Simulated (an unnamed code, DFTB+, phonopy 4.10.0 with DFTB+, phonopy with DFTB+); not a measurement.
**PN (Fm-3m once relaxed): a ladder of cost for phonons**

Aim: how near do cheap force models come to DFT for the phonons of PN (Fm-3m once relaxed)?

Program: the unnamed code. Level of theory: DFT LDA, scalar-relativistic, plane waves, PAW (first level). Results are calculated unless marked as measured.

This is a report of a sequence of runs, with most program output left out.

The structure was built from a prototype and need not be the compound's stable phase.

## 1. The structure

The structure is trigonal, space group R-3m (No. 166). The conventional cell has a = 3.070 Å, b = 3.070 Å, c = 8.266 Å, α = 90.00°, β = 90.00°, γ = 120.00°. P has 6 N at 2.25 Å nearest. N has 6 P at 2.25 Å nearest. Farther neighbours and most contacts between anions are not listed.

## 2. A first look

A cheap run with smearing and empty bands tells whether the crystal has a gap, which sets the smearing width and the k meshes later on.

Contents of input.yaml:

```yaml
crystal:
  lattice:
    - [1.53520121, 0.88634883, 2.75527]
    - [-1.53520121, 0.88634883, 2.75527]
    - [0.0, -1.77269767, 2.75527]
  atoms:
    - { symbol: P, position: [0.5, 0.5, 0.5] }
    - { symbol: "N", position: [0.0, 0.0, 0.0] }
kpoints:
  mp_grid: { grid: [9, 9, 9] }
hamiltonian:
  xc: lda
scf:
  occupations: { method: gaussian, width: 0.1 }
output:
  forces: true
  stress: true
  eigenvalues: true
```

The run is started by

```console
$ dft run input.yaml --threads 2 --pin off --max-ram 5120MiB --backend cpu --events-out ev --progress --plain --runs-dir out
```

Elapsed: 0.65 s, on 2 threads of Intel Xeon Platinum 8375C at 2.90GHz (Ice Lake), shared host; peak memory 0.33 GiB; 1.1 s of CPU time.

Numbers from this step:

```
pressure          : -22.22 GPa
volume per atom   : 11.25 Å³
gap on the k-mesh : 0 eV
```

No gap opens on this mesh, so smearing is kept; the start stands at -22 GPa.

## 3. Rough relaxation

The start is far from rest, so a first relaxation with loose thresholds takes it most of the way.

input.yaml, as its differences from that of step 2:

```diff
@@ -18 +18,6 @@
   eigenvalues: true
+relax:
+  adjacent_minimum: "off"
+  f_tol: 0.05
+  max_steps: 80
+  cell: { stress_tol: 0.5 }
```

It took 5 s on 2 threads; peak memory 0.35 GiB; 9.3 s of CPU time.

Relaxation path:

| step | energy less that of the first step (eV) | largest force component (eV/Å) | pressure (GPa) | volume (Å³) |
| --- | --- | --- | --- | --- |
| 1 | 0.0000 | 0.0000 | -22.22 | 22.49 |
| 2 | -0.2209 | 0.0000 | -10.65 | 20.80 |
| 3 | -0.2842 | 0.0000 | 2.31 | 19.48 |
| 4 | -0.2859 | 0.0000 | 0.13 | 19.68 |
| 5 | -0.2860 | 0.0000 | -0.14 | 19.71 |
| 6* | -0.2813 | 0.0000 | -0.54 | 19.71 |
| 7 | -0.2816 | 0.0000 | 0.00 | 19.66 |
| 8* | -0.2815 | 0.0000 | -0.01 | 19.66 |

Relaxation steps marked * repeat the geometry before them on a plane-wave basis chosen anew for their cell, so energy and pressure can jump there.

Forces are held to the 12 operations that the run works with; a distortion that breaks them can't arise in this run.

| cell as run | before | after | change |
| --- | --- | --- | --- |
| a (Å) | 3.276 | 3.029 | -7.5 % |
| b (Å) | 3.276 | 3.029 | -7.5 % |
| c (Å) | 3.276 | 3.029 | -7.5 % |
| α (°) | 55.88 | 60.00 | +7.4 % |
| β (°) | 55.88 | 60.00 | +7.4 % |
| γ (°) | 55.88 | 60.00 | +7.4 % |
| volume (Å³/atom) | 11.25 | 9.83 | -12.6 % |

The relaxed structure:

```cif
data_structure
_symmetry_space_group_name_H-M 'P 1'
_symmetry_Int_Tables_number 1
_cell_length_a 3.0293
_cell_length_b 3.0293
_cell_length_c 3.0293
_cell_angle_alpha 59.999
_cell_angle_beta 59.999
_cell_angle_gamma 59.999
_cell_volume 19.66
loop_
_atom_site_label
_atom_site_type_symbol
_atom_site_fract_x
_atom_site_fract_y
_atom_site_fract_z
_atom_site_occupancy
P1 P 0.50000 0.50000 0.50000 1
N2 N 0.00000 0.00000 0.00000 1
```

Worked out from the results:

```yaml
pressure: -0.01342 GPa
volume_per_atom: 9.828 Å³
gap_on_the_k_mesh: 0.4768 eV
```

## 4. Relaxing the cell and atoms

Harmonic phonons need atoms free of forces, and the cell at zero pressure is wanted, so the reference level first brings cell and atoms to rest.

Contents of input.yaml:

```yaml
crystal:
  lattice:
    - [1.5146100527, 0.8744605201, 2.4734059265]
    - [-1.5146100527, 0.8744605201, 2.4734059265]
    - [0.0, -1.7489210447, 2.4734059249]
  atoms:
    - { symbol: P, position: [0.5, 0.5, 0.5] }
    - { symbol: "N", position: [0.0, 0.0, 0.0] }
kpoints:
  mp_grid: { grid: [12, 12, 12] }
hamiltonian:
  xc: lda
scf:
  occupations: { method: gaussian, width: 0.02 }
output:
  forces: true
  stress: true
  eigenvalues: true
relax:
  adjacent_minimum: "off"
  f_tol: 0.005
  max_steps: 80
  cell: { stress_tol: 0.05 }
```

The job ended after 3.6 s (2 threads; peak memory 0.39 GiB; 6.8 s of CPU time).

Little changed from the start: no atom moved by 0.005 Å and no cell edge by 0.1 %.

Worked out from the results:

```
pressure          : 0.04574 GPa
gap on the k-mesh : 0.2337 eV
volume per atom   : 9.832 Å³
```

## 5. Tight relaxation

Linear response wants forces and stress near zero, so the relaxation is tightened.

input.yaml, the sections that differ from step 4:

```yaml
crystal:
  lattice:
    - [1.514830615, 0.8745878618, 2.4737036289]
    - [-1.514830615, 0.8745878618, 2.4737036289]
    - [0.0, -1.7491757282, 2.4737036273]
  atoms:
    - { symbol: P, position: [0.5, 0.5, 0.5] }
    - { symbol: "N", position: [0.0, 0.0, 0.0] }
relax:
  adjacent_minimum: "off"
  f_tol: 0.001
  max_steps: 60
  cell: { stress_tol: 0.01 }
# kpoints, hamiltonian, scf, output: as in step 4
```

Elapsed: 2.2 s, on 2 threads; peak memory 0.36 GiB; 4 s of CPU time.

Little changed from the start: no atom moved by 0.005 Å and no cell edge by 0.1 %.

Numbers from this step:

| Item | Value |
| --- | --- |
| pressure | 0.001211 GPa |
| gap on the k-mesh | 0.2339 eV |
| volume per atom | 9.834 Å³ |

The pressure is down to 0.001 GPa. A gap of 0.23 eV has opened in the relaxed cell.

## 6. Reference phonons by linear response

Linear response needs no supercell and no finite shift, so it serves as the reference.

Contents of input.yaml:

```yaml
crystal:
  lattice:
    - [1.5149377642, 0.8746497245, 2.4738830102]
    - [-1.5149377642, 0.8746497245, 2.4738830102]
    - [0.0, -1.7492994535, 2.4738830085]
  atoms:
    - { symbol: P, position: [0.5, 0.5, 0.5] }
    - { symbol: "N", position: [0.0, 0.0, 0.0] }
kpoints:
  mp_grid: { grid: [12, 12, 12] }
hamiltonian:
  xc: lda
scf:
  occupations: { method: gaussian, width: 0.02 }
output:
  eigenvalues: true
phonons:
  method: dfpt
  qmesh: [3, 3, 3]
  temperatures: { t_max: 1000, t_step: 50 }
  qpath:
    path:
      - [[0.0, 0.0, 0.0], [0.5, 0.5, 0.0], [0.625, 0.375, 0.0]]
      - [[0.375, 0.0, -0.375], [0.0, 0.0, 0.0], [0.5, 0.0, 0.0], [0.5, 0.25, -0.25], [0.5, 0.5, 0.0]]
    npoints: 12
```

Run time: 53 s. Hardware: 2 threads; peak memory 1 GiB; 1.7 min of CPU time.

Numbers from this step:

- sum-rule residual before enforcement: 8.83e-6 eV/Å²
- lowest frequency on the path: -550.6 cm⁻¹
- share of modes beyond 3i cm⁻¹ on the dense interpolated mesh: 0.3776
- highest optical zone-centre mode (no LO-TO term): -550.6 cm⁻¹
- lowest optical zone-centre mode: -550.6 cm⁻¹
- lowest mode on the q mesh (acoustic ones at the zone centre apart): -550.6 cm⁻¹

Frequencies (cm⁻¹) at each irreducible wavevector; negative means imaginary. Frequencies by wavevector:

| q (fractions) | star | mode 1 | mode 2 | mode 3 | mode 4 | mode 5 | mode 6 |
| --- | --- | --- | --- | --- | --- | --- | --- |
| 0 0 0 | 1 | -550.6 | -550.6 | -550.6 | 0 | 0 | 0 |
| 0 0 0.3333 | 8 | -41.71 | -41.71 | 251.3 | 251.3 | 260.4 | 469.9 |
| 0 0.3333 0.3333 | 6 | -459.4 | -459.4 | -277.3 | 235.5 | 235.5 | 414 |
| 0 0.3333 -0.3333 | 12 | -461.9 | -231 | 143.9 | 273.6 | 342.2 | 386.6 |

No LO-TO term; unit eigenvectors of the mass-weighted matrix. The modes at Γ (shares of kinetic energy by element, %) (negative means imaginary):

| mode | frequency (cm⁻¹) | symmetry | P % | N % |
| --- | --- | --- | --- | --- |
| 1 | -550.6 | T1u | 31 | 69 |
| 2 | -550.6 | T1u | 31 | 69 |
| 3 | -550.6 | T1u | 31 | 69 |
| 4 | 0.0 | T1u | 69 | 31 |
| 5 | 0.0 | T1u | 69 | 31 |
| 6 | 0.0 | T1u | 69 | 31 |

Displacements in mode 1 (-550.6 cm⁻¹), the largest set to 1:
```
P1   0.00  0.29 -0.45
N2   0.00 -0.64  1.00
```

The lowest mode on the 3×3×3 mesh, acoustic ones at Γ apart, is imaginary, 551i cm⁻¹.

## 7. Displaced cells, DFTB+ GFN1-xTB

Moving one atom of a 3×3×3 supercell by 0.01 Å and reading all forces gives a row of force constants; symmetry keeps the number of cells small. Extended tight binding keeps a minimal basis and fitted matrix elements, to save cost against DFT; its parameters were fitted to molecules.

This step: GFN1-xTB tight binding, periodic (DFTB+ 25.1).

Contents of forces.py:

```python
import os
import numpy as np
from ase.io import read, write
from ase.units import Rydberg
from ase.calculators.dftb import Dftb
from glob import glob

def calculator(label):
    return Dftb(label=label, directory=label, kpts={'size': (4, 4, 4), 'gamma': True}, Hamiltonian_='xTB', Hamiltonian_Method='GFN1-xTB', Hamiltonian_SCCTolerance=1e-8, Hamiltonian_MaxSCCIterations=200, Hamiltonian_Filling='Fermi { Temperature [K] = 1160 }', Hamiltonian_Mixer='Broyden { MixingParameter = 0.1 }')

forces = []
for name in sorted(glob('POSCAR-*')):
    atoms = read(name, format='vasp')
    atoms.calc = calculator(name.replace('POSCAR', 'disp'))
    forces.append(atoms.get_forces())
    print(name, 'energy', round(atoms.get_potential_energy(), 6), 'eV  largest force', round(float(abs(forces[-1]).max()), 5), 'eV/A', flush=True)
np.save('forces.npy', np.array(forces))
```

Contents of POSCAR:

```
P  N 
 1.0000000000000000
     1.5149377642230490    0.8746497244586841    2.4738830101505882
    -1.5149377642230490    0.8746497244586841    2.4738830101505882
     0.0000000000000000   -1.7492994534804367    2.4738830085373000
 P   N  
   1   1
Direct
  0.5000000000000001  0.4999999999999999  0.5000000000000001
  0.0000000000000000 -0.0000000000000000  0.0000000000000000
```

Contents of displace.py:

```python
import phonopy
from phonopy.interface.calculator import read_crystal_structure, write_supercells_with_displacements
cell, info = read_crystal_structure('POSCAR', interface_mode='vasp')
ph = phonopy.Phonopy(cell, supercell_matrix=[3, 3, 3], primitive_matrix='P')
ph.generate_displacements(distance=0.01)
write_supercells_with_displacements('vasp', ph.supercell, ph.supercells_with_displacements)
ph.save('phonopy_disp.yaml')
print(len(ph.supercells_with_displacements), 'displaced supercells of', len(ph.supercell), 'atoms')
```

The run is started by

```console
$ python displace.py
$ OMP_NUM_THREADS=2 python forces.py
```

The largest force components lie between 0.019 and 0.029 eV/Å.

## 8. Force constants by phonopy, DFTB+ GFN1-xTB

Forces over shifts give the constants, symmetry fills in the rest, and the drift of the forces is removed so that the acoustic modes vanish at Γ. Only wavevectors that fit the supercell are exact.

Contents of phonons.py:

```python
import numpy as np
import phonopy

ph = phonopy.load('phonopy_disp.yaml', produce_fc=False, is_nac=False)
f = np.load('forces.npy')
ph.forces = f - f.mean(axis=1, keepdims=True)
ph.produce_force_constants()
ph.symmetrize_force_constants()
ph.run_mesh([3, 3, 3], is_gamma_center=True)
m = ph.get_mesh_dict()
for q, w, x in zip(m['qpoints'], m['weights'], m['frequencies']):
    print('q', np.round(q, 4), 'weight', w, 'THz', np.round(x, 3))
ph.run_mesh([15, 15, 15], is_gamma_center=True)
ph.run_thermal_properties(temperatures=[100, 300], cutoff_frequency=0.05)
for t, F, S, C in zip(*ph.thermal_properties.thermal_properties):
    print(f'T {t:.0f} K  F {F:.3f} kJ/mol  S {S:.3f} J/K/mol  Cv {C:.3f} J/K/mol')
```

The run is started by

```console
$ python phonons.py
```

Numbers from this step:

```
share of modes beyond 3i cm⁻¹ on the dense interpolated mesh       : 0.428
lowest frequency on the path                                       : -585.9 cm⁻¹
highest optical zone-centre mode (no LO-TO term)                   : -489.6 cm⁻¹
lowest optical zone-centre mode                                    : -489.6 cm⁻¹
lowest mode on the q mesh (acoustic ones at the zone centre apart) : -503.4 cm⁻¹
```

No LO-TO term; unit eigenvectors of the mass-weighted matrix. The modes at Γ (shares of kinetic energy by element, %) (negative means imaginary):

| mode | frequency (cm⁻¹) | symmetry | P % | N % |
| --- | --- | --- | --- | --- |
| 1 | -489.6 | T1u | 31 | 69 |
| 2 | -489.6 | T1u | 31 | 69 |
| 3 | -489.6 | T1u | 31 | 69 |
| 4 | 0.0 | T1u | 69 | 31 |
| 5 | 0.0 | T1u | 69 | 31 |
| 6 | 0.0 | T1u | 69 | 31 |

Frequencies (cm⁻¹) at each irreducible wavevector; negative means imaginary. Frequencies by wavevector:

| q (fractions) | star | mode 1 | mode 2 | mode 3 | mode 4 | mode 5 | mode 6 |
| --- | --- | --- | --- | --- | --- | --- | --- |
| 0 0 0 | 1 | -489.6 | -489.6 | -489.6 | 0 | 0 | 0 |
| 0.3333 0 0 | 8 | 17.52 | 17.52 | 260.7 | 260.7 | 289.2 | 577.3 |
| 0.3333 0.3333 0 | 6 | -489.3 | -489.3 | -203.2 | -59.09 | -59.09 | 362.4 |
| -0.3333 0.3333 0 | 12 | -503.4 | -185.2 | 161.9 | 228.7 | 298.9 | 400.9 |

Phonopy, no LO-TO term. The phonon branches at the labelled points (cm⁻¹):

| point | branch 1 | branch 2 | branch 3 | branch 4 | branch 5 | branch 6 |
| --- | --- | --- | --- | --- | --- | --- |
| Γ | -490 | -490 | -490 | 0 | 0 | 0 |
| halfway | -451 | -451 | -126 | -126 | 203 | 442 |
| X | -586 | -528 | -528 | -97 | -97 | 172 |
| halfway | -574 | -477 | -434 | -33 | 67 | 180 |
| U | -539 | -329 | 127 | 154 | 184 | 232 |
| jump to K | -539 | -329 | 127 | 154 | 184 | 232 |
| halfway | -397 | -177 | -44 | 274 | 280 | 515 |
| Γ | -490 | -490 | -490 | 0 | 0 | 0 |
| halfway | -206 | -206 | 85 | 85 | 143 | 420 |
| L | 162 | 162 | 383 | 383 | 459 | 653 |
| halfway | -280 | -231 | 201 | 250 | 364 | 502 |
| W | -509 | -509 | 87 | 87 | 240 | 415 |
| halfway | -563 | -503 | -271 | -121 | 177 | 210 |
| X | -586 | -528 | -528 | -97 | -97 | 172 |

Phonopy on the run's constants, 21x21x21 mesh, Gaussian sigma 9.1 cm-1. The phonon density of states by wavenumber; read off at these points; values in 1/cm⁻¹/cell:

| wavenumber (cm⁻¹) | N | P |
| --- | --- | --- |
| -575.0 | 5.7e-4 | 7.2e-5 |
| -550.0 | 0.00118 | 1.6e-4 |
| -525.0 | 0.00208 | 3.2e-4 |
| -500.0 | 0.00425 | 6.7e-4 |
| -475.0 | 0.00515 | 9.0e-4 |
| -450.0 | 0.00547 | 0.00108 |
| -425.0 | 0.00615 | 0.00126 |
| -400.0 | 0.00520 | 0.00105 |
| -375.0 | 0.00435 | 0.00108 |
| -350.0 | 0.00333 | 9.7e-4 |
| -325.0 | 0.00259 | 8.7e-4 |
| -300.0 | 0.00277 | 0.00118 |
| -275.0 | 0.00246 | 0.00125 |
| -250.0 | 0.00161 | 9.7e-4 |
| -225.0 | 0.0014 | 0.0011 |
| -200.0 | 0.00178 | 0.00210 |
| -175.0 | 0.00139 | 0.00332 |
| -150.0 | 0.00122 | 0.00420 |
| -125.0 | 0.00146 | 0.00526 |
| -100.0 | 0.00146 | 0.00633 |
| -96.5 | 0.00147 | 0.00639 |
| -75.0 | 9.6e-4 | 0.00415 |
| -50.0 | 6.3e-4 | 0.00268 |
| -25.0 | 6.9e-4 | 0.00282 |
| 0.0 | 9.0e-5 | 5.0e-4 |
| 25.0 | 3.7e-4 | 0.00224 |
| 50.0 | 8.8e-4 | 0.00385 |
| 75.0 | 7.6e-4 | 0.00354 |
| 100.0 | 0.00117 | 0.00616 |
| 125.0 | 0.00193 | 0.00592 |
| 150.0 | 0.00187 | 0.00679 |
| 175.0 | 0.00240 | 0.00608 |
| 200.0 | 0.00279 | 0.00541 |
| 225.0 | 0.00273 | 0.00428 |
| 250.0 | 0.00360 | 0.00481 |
| 275.0 | 0.00318 | 0.00403 |
| 300.0 | 0.00380 | 0.00408 |
| 325.0 | 0.00424 | 0.00415 |
| 337.0 | 0.00441 | 0.00438 |
| 350.0 | 0.00395 | 0.00432 |
| 375.0 | 0.00306 | 0.00340 |
| 400.0 | 0.00244 | 0.00200 |
| 425.0 | 0.00307 | 0.00141 |
| 433.3 | 0.0032 | 0.00124 |
| 450.0 | 0.00267 | 8.8e-4 |
| 475.0 | 0.00342 | 4.9e-4 |
| 500.0 | 0.00263 | 3.8e-4 |
| 525.0 | 0.00306 | 4.0e-4 |
| 550.0 | 0.00289 | 3.3e-4 |
| 575.0 | 0.00196 | 2.4e-4 |
| 600.0 | 0.00128 | 1.4e-4 |
| 625.0 | 9.0e-4 | 7.1e-5 |
| 650.0 | 3.0e-4 | 1.0e-5 |
| 675.0 | 0 | 0 |

The thermal lines of the log leave the imaginary modes out and are not taken as results.

The highest mode goes from 541 cm⁻¹ in the first level to 653 cm⁻¹ in the same cell, which was relaxed with LDA and not with GFN1-xTB.

## 9. The two compared: unnamed-code LDA and DFTB+ GFN1-xTB

Modes are matched by rank at each shared wavevector, so modes of unlike symmetry can be paired where their order differs.

Numbers from this step:

```
root-mean-square difference             : 102.9 cm⁻¹
largest difference                      : 294.6 cm⁻¹
root-mean-square difference on the path : 123.6 cm⁻¹
largest difference on the path          : 369.1 cm⁻¹
```

The 12 of 21 modes that differ most. Frequencies side by side:

| q (reciprocal lattice) | mode | unnamed-code LDA (cm⁻¹) | DFTB+ GFN1-xTB (cm⁻¹) |
| --- | --- | --- | --- |
| 0 0 0 | 1 | -550.6 | -489.6 |
| 0 0 0 | 2 | -550.6 | -489.6 |
| 0 0 0 | 3 | -550.6 | -489.6 |
| 0 0 0.3333 | 1 | -41.71 | 17.52 |
| 0 0 0.3333 | 2 | -41.71 | 17.52 |
| 0 0 0.3333 | 6 | 469.9 | 577.3 |
| 0 0.3333 0.3333 | 3 | -277.3 | -203.2 |
| 0 0.3333 0.3333 | 4 | 235.5 | -59.09 |
| 0 0.3333 0.3333 | 5 | 235.5 | -59.09 |
| 0 0.3333 0.3333 | 6 | 414 | 362.4 |
| 0 0.3333 -0.3333 | 2 | -231 | -185.2 |
| 0 0.3333 -0.3333 | 4 | 273.6 | 228.7 |

Lines: unnamed-code LDA. The phonon branches at the labelled points (cm⁻¹):

| point | branch 1 | branch 2 | branch 3 | branch 4 | branch 5 | branch 6 |
| --- | --- | --- | --- | --- | --- | --- |
| Γ | -551 | -551 | -551 | 0 | 0 | 0 |
| halfway | -439 | -439 | 96 | 181 | 181 | 372 |
| X | -526 | -495 | -495 | 220 | 220 | 363 |
| halfway | -519 | -454 | -431 | 224 | 244 | 365 |
| U | -494 | -338 | -242 | 245 | 321 | 360 |
| K | -494 | -338 | -242 | 245 | 321 | 360 |
| halfway | -368 | -78 | 139 | 226 | 238 | 400 |
| Γ | -551 | -551 | -551 | 0 | 0 | 0 |
| halfway | -254 | -254 | -66 | 117 | 117 | 325 |
| L | 162 | 162 | 371 | 371 | 417 | 541 |
| halfway | -285 | -278 | 266 | 310 | 330 | 459 |
| W | -468 | -468 | 203 | 289 | 297 | 297 |
| halfway | -512 | -466 | -329 | 220 | 270 | 360 |
| X | -526 | -495 | -495 | 220 | 220 | 363 |

The same for DFTB+ GFN1-xTB:

| point | branch 1 | branch 2 | branch 3 | branch 4 | branch 5 | branch 6 |
| --- | --- | --- | --- | --- | --- | --- |
| Γ | -490 | -490 | -490 | 0 | 0 | 0 |
| X | -586 | -528 | -528 | -97 | -97 | 172 |
| U | -539 | -329 | 127 | 154 | 184 | 232 |
| K | -539 | -329 | 127 | 154 | 184 | 232 |
| Γ | -490 | -490 | -490 | 0 | 0 | 0 |
| L | 162 | 162 | 383 | 383 | 459 | 653 |
| W | -509 | -509 | 87 | 87 | 240 | 415 |
| X | -586 | -528 | -528 | -97 | -97 | 172 |

Differences on the mesh leave out the acoustic modes at Γ and count each listed wavevector once.

The largest difference on the solved modes is 294.6 cm⁻¹, 54 % of the first level's largest frequency in size, between 236 and 59i cm⁻¹ as paired by rank.

## 10. Relaxing the cell, DFTB+ GFN1-xTB

A level has its own equilibrium cell, which is sought here; levels that aren't relaxed below take the first one's cell. 

Contents of relax.py:

```python
import os
import numpy as np
from ase.io import read, write
from ase.units import Rydberg
from ase.calculators.dftb import Dftb
from ase.constraints import FixSymmetry
from ase.optimize import BFGS
from ase.filters import FrechetCellFilter

def calculator(label):
    return Dftb(label=label, directory=label, kpts={'size': (12, 12, 12), 'gamma': True}, Hamiltonian_='xTB', Hamiltonian_Method='GFN1-xTB', Hamiltonian_SCCTolerance=1e-8, Hamiltonian_MaxSCCIterations=200, Hamiltonian_Filling='Fermi { Temperature [K] = 1160 }', Hamiltonian_Mixer='Broyden { MixingParameter = 0.1 }')

atoms = read('POSCAR')
atoms.set_constraint(FixSymmetry(atoms))
atoms.calc = calculator('relax')
opt = BFGS(FrechetCellFilter(atoms), trajectory='relax.traj')
if not opt.run(fmax=0.002, steps=60):
    raise RuntimeError('relaxation not converged')
print('cell', atoms.cell.cellpar().round(4), 'volume per atom', round(atoms.get_volume() / len(atoms), 4))
atoms.set_constraint()
if not os.environ.get('OMPI_COMM_WORLD_RANK', '0').strip('0'):
    write('POSCAR_relaxed', atoms, format='vasp', direct=True, parallel=False)
```

POSCAR is that of step 7.

The run is started by

```console
$ OMP_NUM_THREADS=2 python relax.py
```

Relaxation path:

| step | energy less that of the first step (eV) | volume (Å³) |
| --- | --- | --- |
| 1 | 0.0000 | 19.67 |
| 2 | -0.0028 | 19.82 |
| 3 | -0.0030 | 20.15 |
| 4 | -0.0029 | 20.16 |

| conventional cell, symmetrised | before | after | change |
| --- | --- | --- | --- |
| a (Å) | 4.285 | 4.320 | +0.8 % |
| b (Å) | 4.285 | 4.320 | +0.8 % |
| c (Å) | 4.285 | 4.320 | +0.8 % |
| volume (Å³/atom) | 9.83 | 10.08 | +2.5 % |

The relaxed structure:

```cif
data_structure
_symmetry_space_group_name_H-M 'P 1'
_symmetry_Int_Tables_number 1
_cell_length_a 3.0548
_cell_length_b 3.0548
_cell_length_c 3.0548
_cell_angle_alpha 60.000
_cell_angle_beta 60.000
_cell_angle_gamma 60.000
_cell_volume 20.16
loop_
_atom_site_label
_atom_site_type_symbol
_atom_site_fract_x
_atom_site_fract_y
_atom_site_fract_z
_atom_site_occupancy
P1 P 0.50000 0.50000 0.50000 1
N2 N 0.00000 0.00000 0.00000 1
```

Numbers from this step:

* volume per atom: 10.08 Å³

Its volume is 2.5 % above that of the first level.

[end of part 1 of 2]

[Host names and launcher messages were left out of these logs when they were recorded.]

[Logs are printed without paths, hosts, clocks, repeated set-up lines and the standing remarks that a program may print on its own settings, such as how far it seeks lower states.]

[Hosts, paths, dates, database ids (printed as entryN), source tags and the programs' standing remarks are cut or masked in the printed files.]
